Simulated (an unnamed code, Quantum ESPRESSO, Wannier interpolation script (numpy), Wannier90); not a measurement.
# 2H MnI2 monolayer in the unnamed code and in Quantum ESPRESSO with Wannier90, part 2 of 3

The same cell of 2H MnI2 monolayer goes through two programs. Which numbers are robust?

unnamed code, and Quantum ESPRESSO with Wannier90; PBE, plane waves, spinors with spin–orbit coupling; Wannier interpolation.

So far. Step 5 (Topological invariants): All planes carry Chern number 0, so the filled bands give no quantised Hall current. Step 6 (Wannier functions): The run wrote the overlaps, projections and energies for the next step.

## 7. Sums over the zone

Level of this step: Wannier interpolation of PBE plane-wave DFT on spinors with spin-orbit coupling, norm-conserving fully relativistic potentials; rigid bands, intrinsic parts; majority spin along the axis (Wannier interpolation script (numpy)).

The Berry curvature peaks sharply where spin–orbit coupling splits states near the Fermi energy, so the sum is repeated on finer meshes, and a temperature smooths the occupation step.

A script picks the subspace from the projections, lowers the spread by a short descent, and takes spin and orbital operators from the orthonormalised projections. Pairs of states closer than 0.02 eV are damped in the spin and orbital sums (the key broadening serves the optics alone). Meshes are rounded to multiples of the Wannier mesh, and the results are averaged over the point group, which imposes its zeros and equalities. The tops of the windows are set anew from the energies on the Wannier mesh. The cell holds 16.6 Å along the normal, vacuum included. Logs give S/cm of that cell; tables and results give the sheet's conductance, and components with a current or field along the normal have no meaning. The axis is that of the majority spin, which the programs print as a positive magnetization.

File berry.in:

```
seed = w
model = projections
fermi_energy = -0.28466
temperature = 100
threads = 4
moments = -0.000 0.000 4.092  -0.000 -0.000 0.087  -0.000 0.000 0.087
meshes = 48 48 1  100 100 1  148 148 1
reduce_mesh = true
outer_window = -13.96 9.65
frozen_window = -13.96 2.26
subspace_iterations = 15
spread_steps = 150
start = atomic
broadening = 0.1
plane = -0.5 -0.5 -0.0  1 0 0  0 1 0
plane_points = 61
tight_binding_limit = true
bands_file = bands.tsv
path = 0 0 0  0.5 -0 0  0.33333333 0.33333333 0  0 0 0
check_window = 1.95
```

On the command line:

```sh
$ python berry.py berry.in
```

Output:

```text
Wannier interpolation of Berry-phase quantities

 bands 65, functions 28, k-points 16 (4 4 1), neighbours 8
 states in the outer window: 50 to 56; frozen: 26 to 27
 subspace: Omega_I = 34.3655 A^2 after 15 iterations; least singular value of the projections 4.92e-01; spread descent 106 steps; share on the trial orbitals 0.9847
 total spread 41.6292 A^2
   n      centre (A)                     spread (A^2)
   1    0.0000   -0.0001    8.3000     3.8680
   2    0.0000    0.0144    8.3000     3.1845
   3    0.0000    0.0006    8.3000     0.6120
   4    0.0000    0.0016    8.3000     1.1348
   5    0.0000   -0.0013    8.3000     0.5975
   6    0.0000   -0.0060    8.3000     0.9312
[...]
sums are averaged over 12 operations of the point group (6 with time reversal)

 bands on the path within 1.95 eV of the Fermi level: miss against the run's own, r.m.s. 12.5 meV, largest 79 meV (863 levels)
 model ready after 1 s

 anomalous Hall conductivity at the Fermi level (S/cm)
   mesh            T = 0: yz          zx          xy    |  T: yz          zx          xy       seconds   points summed
   48   48    1          0.0         0.0         0.0  |         0.0         0.0         0.0       0.8      2304
  100  100    1          0.0         0.0        -0.3  |         0.0         0.0        -0.3       0.7      1872
  148  148    1          0.0         0.0        -0.3  |         0.0         0.0        -0.3       1.3      3952
 mesh 48 48 1: spin Hall z:xy x:yz y:zx      -2.4       1.9       1.0; orbital     -23.1     -11.3     -29.8; Nernst   0.000   0.000   0.000
 mesh 100 100 1: spin Hall z:xy x:yz y:zx      -2.3       1.9       1.0; orbital     -23.2     -11.3     -29.9; Nernst   0.000   0.000   0.000
 mesh 148 148 1: spin Hall z:xy x:yz y:zx      -2.3       1.9       1.0; orbital     -23.2     -11.3     -29.9; Nernst   0.000   0.000   0.000
 without the off-diagonal position elements, mesh 100 100 1, at T:         0.0         0.0        -0.2
 largest part removed by the averaging on the shifted mesh 48 48 1 (noise of model and mesh): ahc 0, shc 0, ohc 1

 at the Fermi level, T = 100 K: states below 21.000, density of states 0.000 /eV a cell
[...]
plasma energies xx yy zz (eV):    0.000    0.000    0.000
 spin moment of the model (muB):    0.000    0.000    4.967
 orbital moment about the atoms (muB):   0.0000   0.0000   0.0661
 spin Hall conductivity ((hbar/e) S/cm); rows current, columns field
   x         0.0        0.0        0.0
             0.0        0.0        1.9
             0.0       -1.0        0.0
   y         0.0        0.0       -1.9
             0.0        0.0        0.0
             1.0        0.0        0.0
   z         0.0       -2.3        0.0
             2.3        0.0        0.0
             0.0        0.0        0.0
 orbital (atom-centred) Hall conductivity ((hbar/e) S/cm); rows current, columns field
   x         0.0        0.0        0.0
             0.0        0.0      -11.3
             0.0       29.9        0.0
   y         0.0        0.0       11.3
             0.0        0.0        0.0
           -29.9        0.0        0.0
   z         0.0      -23.2        0.0
            23.2        0.0        0.0
             0.0        0.0        0.0
[...]
curvature map on 61 x 61 points: largest |Omega| x y z (A^2)        0.0        0.0        2.5

 done after 6 s
```

It took 6.3 s on 4 threads of Arm Neoverse V2, shared host; peak memory 0.13 GiB; 15 s of CPU time.

The model follows the run's bands within 1.95 eV of the Fermi energy to 12 meV r.m.s. and 79 meV at worst, inside the 50 and 400 meV that were set as limits.

On the meshes from coarse to fine the Hall conductance at 100 K reads 0.000, -0.001 and -0.001 e²/h. The value is small.

On the meshes from coarse to fine the spin Hall component z:xy at 100 K reads -0.010, -0.010 and -0.010 (hbar/e) e²/h. The value is small.

T = 100 K, mesh [148, 148, 1]. Anomalous Hall conductivity, xy against shift of the Fermi energy, zero at the neutral filling:

```
shift of the Fermi energy (eV)  anomalous Hall conductivity, xy (e²/h)
                         -1.50                                  -0.515
                         -1.40                                  -0.686
                         -1.30                                  -0.854
                         -1.20                                  -0.692
                         -1.10                                  -0.119
                         -1.00                                    1.17
                         -0.90                                  -0.657
                         -0.80                                  -0.431
                         -0.65                                  -0.122
                         -0.55                                  -0.027
                         -0.45                                  -0.001
                         -0.35                                  -0.001
                         -0.25                                  -0.001
                         -0.15                                  -0.001
                         -0.05                                  -0.001
                          0.00                                  -0.001
                          0.05                                  -0.001
                          0.15                                  -0.001
                          0.25                                  -0.001
                          0.35                                  -0.001
                          0.45                                  -0.005
                          0.55                                  -0.052
                          0.65                                  -0.114
                          0.80                                  -0.135
                          0.90                                       0
                          1.00                                       0
                          1.10                                       0
                          1.20                                   0.107
                          1.30                                   0.973
                          1.40                                    1.21
                          1.50                                   0.266
```

T = 100 K, mesh [148, 148, 1]. Table of spin Hall conductivity, z:xy by shift of the Fermi energy, zero at the neutral filling:

```
shift of the Fermi energy (eV)  spin Hall conductivity, z:xy ((hbar/e) e²/h)
                         -1.50                                         0.529
                         -1.40                                         0.509
                         -1.35                                         0.509
                         -1.25                                         0.448
                         -1.20                                         0.362
                         -1.10                                         0.051
                         -1.00                                        -0.576
                         -0.95                                         0.011
                         -0.85                                         0.261
                         -0.75                                         0.138
                         -0.70                                         0.086
                         -0.60                                         0.018
                         -0.55                                         0.001
                         -0.45                                         -0.01
                         -0.35                                         -0.01
                         -0.30                                         -0.01
                         -0.20                                         -0.01
                         -0.10                                         -0.01
                         -0.05                                         -0.01
                          0.00                                         -0.01
                          0.05                                         -0.01
                          0.10                                         -0.01
                          0.20                                         -0.01
                          0.30                                         -0.01
                          0.35                                         -0.01
                          0.45                                        -0.012
                          0.55                                        -0.032
                          0.60                                         -0.05
                          0.70                                        -0.068
                          0.75                                        -0.083
                          0.85                                        -0.029
                          0.95                                        -0.007
                          1.00                                        -0.007
                          1.10                                        -0.007
                          1.20                                         0.043
                          1.25                                         0.194
                          1.35                                         0.793
                          1.40                                         0.542
                          1.50                                         0.113
```

## 8. The state with spin–orbit coupling, Quantum ESPRESSO

The second program starts from the same cell and the same pattern of moments (typed as fractions of the valence charge, somewhat larger).

Starting order: parallel moments, majority spin along (0.00, 0.00, 1.00).

File scf.in:

```
&control
  calculation = 'scf', prefix = 'w', outdir = './tmp', pseudo_dir = './pseudo'
/
&system
  ibrav = 0, nat = 3, ntyp = 2
  ecutwfc = 82
  occupations = 'smearing', smearing = 'fd', degauss = 0.003675
  nbnd = 39
  noncolin = .true., lspinorb = .true.
  starting_magnetization(1) = 0.400, angle1(1) = 0.0000, angle2(1) = 0.0000
/
&electrons
  conv_thr = 1e-09, mixing_beta = 0.4, mixing_mode = 'plain', electron_maxstep = 100
/
CELL_PARAMETERS angstrom
 4.03304823 0.00000000 0.00000000
 -2.01652411 3.49272222 0.00000000
 0.00000000 0.00000000 16.60000000
ATOMIC_SPECIES
 Mn 1.0 Mn.upf
 I 1.0 I.upf
ATOMIC_POSITIONS crystal
 Mn 0.00000000 -0.00000000 0.50000000
 I 0.33333333 0.66666667 0.60968261
 I 0.33333333 0.66666667 0.39031739
K_POINTS automatic
 6 6 1 0 0 0
```

On the command line:

```sh
$ OMP_NUM_THREADS=1 mpirun -n 4 pw.x -nk 4 -in scf.in > scf.out
```

Output:

```text
[excerpt: banner, timings and solver notes left out]
Program PWSCF v.7.5 starts
     bravais-lattice index     =            0
     lattice parameter (alat)  =       7.6214  a.u.
     unit-cell volume          =    1577.9824 (a.u.)^3
     number of atoms/cell      =            3
     number of atomic types    =            2
     number of electrons       =        29.00
     number of Kohn-Sham states=           39
[...]
Called by *egterg:
     Called by h_psi:
     General routines
     Parallel routines
=------------------------------------------------------------------------------=
   JOB DONE.
=------------------------------------------------------------------------------=
=------------------------------------------------------------------------------=
   JOB DONE.
=------------------------------------------------------------------------------=
[key lines of the parts left out:]
total magnetization       =    -0.00     0.00     4.99 Bohr mag/cell
!    total energy              =    -269.67011410 Ry
the Fermi energy is    -0.3219 ev
convergence has been achieved in  13 iterations
```

Read from the output:

```yaml
fermi_energy: -0.3219 eV
magnetization: 0, 0, 4.99 μB
absolute_magnetization: 5 μB
```

The run ends ferromagnetic, in the typed pattern.

## 9. States on the Wannier mesh

This interface needs every point of a uniform mesh, without symmetry, and many empty states for the outer window.

File nscf.in:

```
&control
  calculation = 'nscf', prefix = 'w', outdir = './tmp', pseudo_dir = './pseudo', verbosity = 'low'
/
&system
  ibrav = 0, nat = 3, ntyp = 2
  ecutwfc = 82
  occupations = 'smearing', smearing = 'fd', degauss = 0.003675
  nbnd = 102
  noncolin = .true., lspinorb = .true.
  starting_magnetization(1) = 0.400, angle1(1) = 0.0000, angle2(1) = 0.0000
  nosym = .true., noinv = .true.
/
&electrons
  conv_thr = 1e-09, mixing_beta = 0.4, mixing_mode = 'plain', electron_maxstep = 100, diago_full_acc = .true.
/
CELL_PARAMETERS angstrom
 4.03304823 0.00000000 0.00000000
 -2.01652411 3.49272222 0.00000000
 0.00000000 0.00000000 16.60000000
ATOMIC_SPECIES
 Mn 1.0 Mn.upf
 I 1.0 I.upf
ATOMIC_POSITIONS crystal
 Mn 0.00000000 -0.00000000 0.50000000
 I 0.33333333 0.66666667 0.60968261
 I 0.33333333 0.66666667 0.39031739
K_POINTS crystal
16
 0.0000000000 0.0000000000 0.0000000000 0.06250000
 0.0000000000 0.2500000000 0.0000000000 0.06250000
 0.0000000000 0.5000000000 0.0000000000 0.06250000
 ... (the rest of the uniform mesh)
```

On the command line:

```sh
$ OMP_NUM_THREADS=1 mpirun -n 4 pw.x -nk 4 -in nscf.in > nscf.out
```

Output:

```text
[excerpt: banner, timings and solver notes left out]
[banner, memory and clock lines left out]
     bravais-lattice index     =            0
     lattice parameter (alat)  =       7.6214  a.u.
     unit-cell volume          =    1577.9824 (a.u.)^3
     number of atoms/cell      =            3
     number of atomic types    =            2
     number of electrons       =        29.00
     number of Kohn-Sham states=          102
     kinetic-energy cutoff     =      82.0000  Ry
     charge density cutoff     =     328.0000  Ry
[...]
10.6629  10.7105  10.8157  10.8417  10.9051  10.9598  11.0448  11.1033
    11.4318  11.8079  12.9202  12.9944  13.0179  13.0979  13.2332  13.4857
    13.5147  13.5732  13.6565  13.8567  14.0323  14.0487  14.1456  14.2096
    14.2429  14.5571  15.0235  15.1274  15.1944  15.2510  15.3306  15.4011
    15.6380  15.8557  16.0612  16.3967  17.1827  17.4257
     the Fermi energy is    -0.3111 ev
     (compare with:    -0.3219 eV, computed in scf)
     XML data file, pseudopotentials, collected wavefunctions
```

## 10. The interface to Wannier90

Overlaps between neighbouring points give spreads and the position operator; the spin matrices serve the spin current.

File pw2wan.in:

```
&inputpp
  outdir = './tmp', prefix = 'w', seedname = 'w'
  write_mmn = .true., write_amn = .true., write_spn = .true., spn_formatted = .true.
/
```

On the command line:

```sh
$ OMP_NUM_THREADS=1 mpirun -n 4 pw2wannier90.x -in pw2wan.in > pw2wannier90.out
```

Output:

```text
[excerpt: banner, timings and solver notes left out]
[banner, memory and clock lines left out]
     Reading nscf_save data
     ./tmp/w.save/
     IMPORTANT: XC functional enforced from input :
     Exchange-correlation= PBE
                           (   1   4   3   4   0   0   0)
     Any further DFT definition will be discarded
     Please, verify this is what you really want
     Reading collected, re-writing distributed wavefunctions
      Spin CASE ( non-collinear )
  Wannier mode is: standalone
  -----------------
  *** Reading nnkp
  -----------------
[...]
0.000000    0.000000    2.057997  2  1  1    1.000000
[... cut ...]
  *** Compute  A projections
  Number of local k points =       16
  AMN calculated
  ---------------
  *** Compute  M
  ---------------
  Number of local k points =       16
  MMN calculated
  ------------------
  *** Compute  Spin
  ------------------
  Number of local k points =       16
  SPIN calculated
  *** Orbital terms are not computed
  *** SHC terms are not computed
  ----------------
  *** Write bands
  ----------------
  *** Plot info is not printed
  *** Parity info is not printed
  ------------
  *** Stop pp
  ------------
     Internal routines:
     Internal routines:
```

## 11. Wannier90

The subspace is chosen for smoothness across the zone with the frozen states kept; with no localisation steps the functions are the projections of the trial orbitals on that subspace.

File w.win:

```
num_wann = 28
num_bands = 94
exclude_bands = 1-8
dis_win_max = 15.96
dis_froz_max = 2.26
dis_num_iter = 100
dis_conv_tol = 1e-7
dis_mix_ratio = 0.8
num_iter = 0
conv_tol = 1e-6
conv_window = 4
num_print_cycles = 50
guiding_centres = true
spinors = true
spn_formatted = true
write_u_matrices = true
begin projections
f=0.000000,-0.000000,0.500000:s;d
f=0.333333,0.666667,0.609683:s;p
f=0.333333,0.666667,0.390317:s;p
end projections
begin unit_cell_cart
ang
 4.03304823 0.00000000 0.00000000
 -2.01652411 3.49272222 0.00000000
 0.00000000 0.00000000 16.60000000
end unit_cell_cart
begin atoms_frac
Mn 0.00000000 -0.00000000 0.50000000
I 0.33333333 0.66666667 0.60968261
I 0.33333333 0.66666667 0.39031739
end atoms_frac
mp_grid = 4 4 1
begin kpoints
 0.0000000000 0.0000000000 0.0000000000
 0.0000000000 0.2500000000 0.0000000000
 0.0000000000 0.5000000000 0.0000000000
 ... (the rest of the uniform mesh)
end kpoints
```

On the command line:

```sh
$ OMP_NUM_THREADS=1 mpirun -n 4 wannier90.x w > wannier90.out
```

Output:

```text
[excerpt: banners, tables of k-points and intermediate centres left out]
                                    SYSTEM
                                    ------
                              Lattice Vectors (Ang)
                    a_1     4.033048   0.000000   0.000000
                    a_2    -2.016524   3.492722   0.000000
                    a_3     0.000000   0.000000  16.600000
                   Unit Cell Volume:     233.83286  (Ang^3)
                        Reciprocal-Space Vectors (Ang^-1)
                    b_1     1.557925   0.899468  -0.000000
[...]
 All done: wannier90 exiting
```

Read from the output:

| Item | Value |
| --- | --- |
| gauge-invariant spread | 33.43 Å² |
| diagonal spread | 0.1923 Å² |
| off-diagonal spread | 11.92 Å² |
| total spread | 45.55 Å² |

Interpolated by postw90 (geninterp) along a path through the zone, the model misses the run's bands near the Fermi energy by 12 meV r.m.s. (60 meV at most).

(Continued in part 3 of 3.)

[Logs and program files are shortened in this print: banners, set-up blocks, solver, clock and traceback lines can be left out without a mark of their own.]

[Logs are printed without paths, hosts, clocks, repeated set-up lines and the standing remarks that a program may print on its own settings, such as how far it seeks lower states.]

[Hosts, paths, dates, database ids (printed as entryN), source tags and the programs' standing remarks are cut or masked in the printed files.]

[Where a cell is said to come from a database of computed structures, the database is the Materials Project.]

[Lattice constants of own cells that a recipe calls measured were typed without a cited source.]
